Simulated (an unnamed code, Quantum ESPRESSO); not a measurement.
# Quantum ESPRESSO and the unnamed code on the carriers of NaMgBr3 (invented, perovskite type), part 2 of 5

Wanted: the same band-edge quantities of NaMgBr3 (invented, perovskite type) from two programs at one cell.

Quantum ESPRESSO 7.5 and the unnamed code; DFT PBE, scalar-relativistic, plane waves, GBRV ultrasoft pseudopotentials (the session's first sound run).

So far. Step 2 (Ground state, Quantum ESPRESSO): At this level the gap is 2.74 eV on the k-mesh of the self-consistent run, which can miss the band edges.

## Step 3: Bands over the whole zone, Quantum ESPRESSO

A mesh of 10×10×10 points at fixed density shows where the extrema lie and feeds the interpolation.

File nscf.in:

```
&control
  verbosity = 'high'
   calculation = 'nscf'
   prefix = 'x'
   outdir = './tmp'
   pseudo_dir = './pseudo'
/
&system
  nbnd = 31
   ibrav = 0
   nat = 5
   ntyp = 3
   ecutwfc = 45.0
   ecutrho = 270.0
   occupations = 'fixed'
/
&electrons
  diago_full_acc = .true.
  diago_thr_init = 1.0d-9
   conv_thr = 1.0d-12
   mixing_beta = 0.7
   electron_maxstep = 100
/
ATOMIC_SPECIES
 Na     22.9898  Na.upf
 Mg     24.3050  Mg.upf
 Br     79.9040  Br.upf
CELL_PARAMETERS angstrom
     5.311130899    0.000000000    0.000000000
     0.000000000    5.311130899    0.000000000
     0.000000000    0.000000000    5.311130899
ATOMIC_POSITIONS crystal
 Na     0.000000000   0.000000000   0.000000000
 Mg     0.500000000   0.500000000   0.500000000
 Br     0.500000000   0.500000000   0.000000000
 Br     0.500000000   0.000000000   0.500000000
 Br     0.000000000   0.500000000   0.500000000
K_POINTS automatic
 10 10 10 0 0 0
```

The run is started by

```console
$ OMP_NUM_THREADS=1 mpirun -n 4 pw.x -nk 4 -in nscf.in > nscf.out
```

Log:

```text
[banner, memory and clock lines left out]
Program PWSCF v.7.5

     Atomic positions and unit cell read from directory:
     ./tmp/x.save/

     Message from routine setup:
     using ibrav=0 with symmetry is DISCOURAGED, use correct ibrav instead

     G-vector sticks info

     bravais-lattice index     =            0
     lattice parameter (alat)  =      10.0366  a.u.
     unit-cell volume          =    1011.0150 (a.u.)^3
     number of atoms/cell      =            5
     number of atomic types    =            3
     number of electrons       =        40.00
     number of Kohn-Sham states=           31
     kinetic-energy cutoff     =      45.0000  Ry
     charge density cutoff     =     270.0000  Ry
     Exchange-correlation=  SLA  PW   PBX  PBC
                           (   1   4   3   4   0   0   0)

     celldm(1)=  10.036583  celldm(2)=   0.000000  celldm(3)=   0.000000
     celldm(4)=   0.000000  celldm(5)=   0.000000  celldm(6)=   0.000000

     crystal axes: (cart. coord. in units of alat)
               a(1) = (   1.000000   0.000000   0.000000 )
               a(2) = (   0.000000   1.000000   0.000000 )
               a(3) = (   0.000000   0.000000   1.000000 )

     reciprocal axes: (cart. coord. in units 2 pi/alat)
               b(1) = (  1.000000  0.000000  0.000000 )
               b(2) = (  0.000000  1.000000  0.000000 )
               b(3) = (  0.000000  0.000000  1.000000 )

     PseudoPot. # 1 for Na read from file:
     ./pseudo/Na.upf
     Pseudo is Ultrasoft, Zval =  9.0
     Using radial grid of  819 points,  5 beta functions with:
                l(1) =   0
                l(2) =   0
                l(3) =   1
                l(4) =   1
                l(5) =   2
     Q(r) pseudized with  8 coefficients,  rinner =    1.250   1.250   1.250
                                                       1.250   1.250

     PseudoPot. # 2 for Mg read from file:
     ./pseudo/Mg.upf
     Pseudo is Ultrasoft, Zval = 10.0
     Using radial grid of  821 points,  7 beta functions with:
                l(1) =   0
                l(2) =   0
                l(3) =   0
                l(4) =   1
                l(5) =   1
                l(6) =   2
                l(7) =   2
     Q(r) pseudized with  8 coefficients,  rinner =    1.200   1.200   1.200
                                                       1.200   1.200

     PseudoPot. # 3 for Br read from file:
     ./pseudo/Br.upf
     Pseudo is Ultrasoft + core correction, Zval =  7.0
     Using radial grid of  879 points,  6 beta functions with:
                l(1) =   0
                l(2) =   0
                l(3) =   1
                l(4) =   1
                l(5) =   2
                l(6) =   2
     Q(r) pseudized with  8 coefficients,  rinner =    1.100   1.100   1.100
                                                       1.100   1.100

     atomic species   valence    mass     pseudopotential
     Na                9.00    22.98980     Na( 1.00)
     Mg               10.00    24.30500     Mg( 1.00)
     Br                7.00    79.90400     Br( 1.00)

     48 Sym. Ops., with inversion, found

   Cartesian axes

     site n.     atom                  positions (alat units)
         1        Na     tau(   1) = (   0.0000000   0.0000000   0.0000000  )
         2        Mg     tau(   2) = (   0.5000000   0.5000000   0.5000000  )
         3        Br     tau(   3) = (   0.5000000   0.5000000   0.0000000  )
         4        Br     tau(   4) = (   0.5000000   0.0000000   0.5000000  )
         5        Br     tau(   5) = (   0.0000000   0.5000000   0.5000000  )

   Crystallographic axes

     site n.     atom                  positions (cryst. coord.)
         1        Na     tau(   1) = (  0.0000000  0.0000000  0.0000000  )
         2        Mg     tau(   2) = (  0.5000000  0.5000000  0.5000000  )
         3        Br     tau(   3) = (  0.5000000  0.5000000  0.0000000  )
         4        Br     tau(   4) = (  0.5000000  0.0000000  0.5000000  )
         5        Br     tau(   5) = (  0.0000000  0.5000000  0.5000000  )

     number of k points=    56
                       cart. coord. in units 2pi/alat
        k(    1) = (   0.0000000   0.0000000   0.0000000), wk =   0.0020000
        k(    2) = (   0.0000000   0.0000000   0.1000000), wk =   0.0120000
        k(    3) = (   0.0000000   0.0000000   0.2000000), wk =   0.0120000
        k(    4) = (   0.0000000   0.0000000   0.3000000), wk =   0.0120000
        k(    5) = (   0.0000000   0.0000000   0.4000000), wk =   0.0120000
        k(    6) = (   0.0000000   0.0000000  -0.5000000), wk =   0.0060000
        [...]

                       cryst. coord.
        k(    1) = (   0.0000000   0.0000000   0.0000000), wk =   0.0020000
        k(    2) = (   0.0000000   0.0000000   0.1000000), wk =   0.0120000
        k(    3) = (   0.0000000   0.0000000   0.2000000), wk =   0.0120000
        k(    4) = (   0.0000000   0.0000000   0.3000000), wk =   0.0120000
        k(    5) = (   0.0000000   0.0000000   0.4000000), wk =   0.0120000
        k(    6) = (   0.0000000   0.0000000  -0.5000000), wk =   0.0060000
        [...]

     Dense  grid:    75445 G-vectors     FFT dimensions: (  54,  54,  54)

     Smooth grid:    41347 G-vectors     FFT dimensions: (  45,  45,  45)

     The potential is recalculated from file :
     ./tmp/x.save/charge-density

     Starting wfcs are   22 randomized atomic wfcs +    9 random wfcs

     Band Structure Calculation
     Davidson diagonalization with overlap

     Computing kpt #:     1  of    14 on this pool

     Computing kpt #:     2  of    14 on this pool

     Computing kpt #:     3  of    14 on this pool

     Computing kpt #:     4  of    14 on this pool

     Computing kpt #:     5  of    14 on this pool

     Computing kpt #:     6  of    14 on this pool

     Computing kpt #:     7  of    14 on this pool

     Computing kpt #:     8  of    14 on this pool

     Computing kpt #:     9  of    14 on this pool

     Computing kpt #:    10  of    14 on this pool

     Computing kpt #:    11  of    14 on this pool

     Computing kpt #:    12  of    14 on this pool

     Computing kpt #:    13  of    14 on this pool

     Computing kpt #:    14  of    14 on this pool

     ethr =  1.00E-09,  avg # of iterations = 38.7

     End of band structure calculation

          k = 0.0000 0.0000 0.0000 (  5137 PWs)   bands (ev):

   -73.1657 -49.7445 -39.9291 -39.9291 -39.9291 -21.6438 -21.6438 -21.6438
   -11.9337 -11.1797 -11.1797  -1.2288  -1.2288  -1.2288   1.0765   1.0765
     1.0765   1.3437   1.3437   1.3437   4.6162   5.0798   8.9198   8.9198
     8.9198   8.9254   8.9254  11.3746  11.3746  11.3746  13.5030

          k = 0.0000 0.0000 0.1000 (  5137 PWs)   bands (ev):

   -73.1657 -49.7445 -39.9291 -39.9291 -39.9291 -21.6438 -21.6438 -21.6438
   -11.9183 -11.1962 -11.1791  -1.2126  -1.2064  -1.2064   1.0503   1.0503
     1.0549   1.2028   1.3194   1.3194   4.8067   5.1920   8.8903   8.9552
     9.0137   9.0137   9.0544  11.2999  11.3000  11.3000  13.2416

          k = 0.0000 0.0000 0.2000 (  5177 PWs)   bands (ev):

   -73.1657 -49.7445 -39.9292 -39.9291 -39.9291 -21.6439 -21.6438 -21.6438
   -11.8742 -11.2432 -11.1776  -1.1615  -1.1440  -1.1440   0.8697   0.9570
     0.9570   0.9996   1.2792   1.2792   5.2722   5.5281   8.7291   9.0561
     9.2484   9.2484   9.4226  11.1958  11.1958  11.2333  12.3218

          k = 0.0000 0.0000 0.3000 (  5166 PWs)   bands (ev):

   -73.1657 -49.7445 -39.9292 -39.9291 -39.9291 -21.6440 -21.6438 -21.6438
   -11.8081 -11.3129 -11.1758  -1.0738  -1.0569  -1.0569   0.4911   0.8069
     0.8069   0.9337   1.2588   1.2588   5.8316   6.0692   8.3633   9.2020
     9.4889   9.4889   9.9695  11.1679  11.2700  11.2700  11.4571

     [... levels at further points cut ...]
          k =-0.5000-0.5000-0.5000 (  5232 PWs)   bands (ev):

   -73.1657 -49.7445 -39.9292 -39.9292 -39.9292 -21.6440 -21.6440 -21.6440
   -11.4066 -11.4066 -11.4066  -2.9126  -0.5158  -0.5158  -0.5158   0.7609
     0.7609   1.8720   1.8720   1.8720   5.7578   7.7250   7.7250   7.7250
    10.6645  10.6645  10.6645  11.5305  11.6847  11.6847  11.6847

     highest occupied, lowest unoccupied level (ev):     1.8720    4.6162

     XML data file, pseudopotentials, collected wavefunctions
```

Hardware: 4 MPI ranks of Intel Xeon Platinum 8488C (Sapphire Rapids), shared host.

Numbers from this step:

```yaml
gap_on_the_band_mesh: 2.744 eV
```

(Part 2 of 5 ends here.)

[Launcher and loader lines and one remark on files are left out of these logs.]

[Logs are printed without paths, hosts, clocks, repeated set-up lines and the standing remarks that a program may print on its own settings, such as how far it seeks lower states.]

[Hosts, paths, dates, database ids (printed as entryN), source tags and the programs' standing remarks are cut or masked in the printed files.]
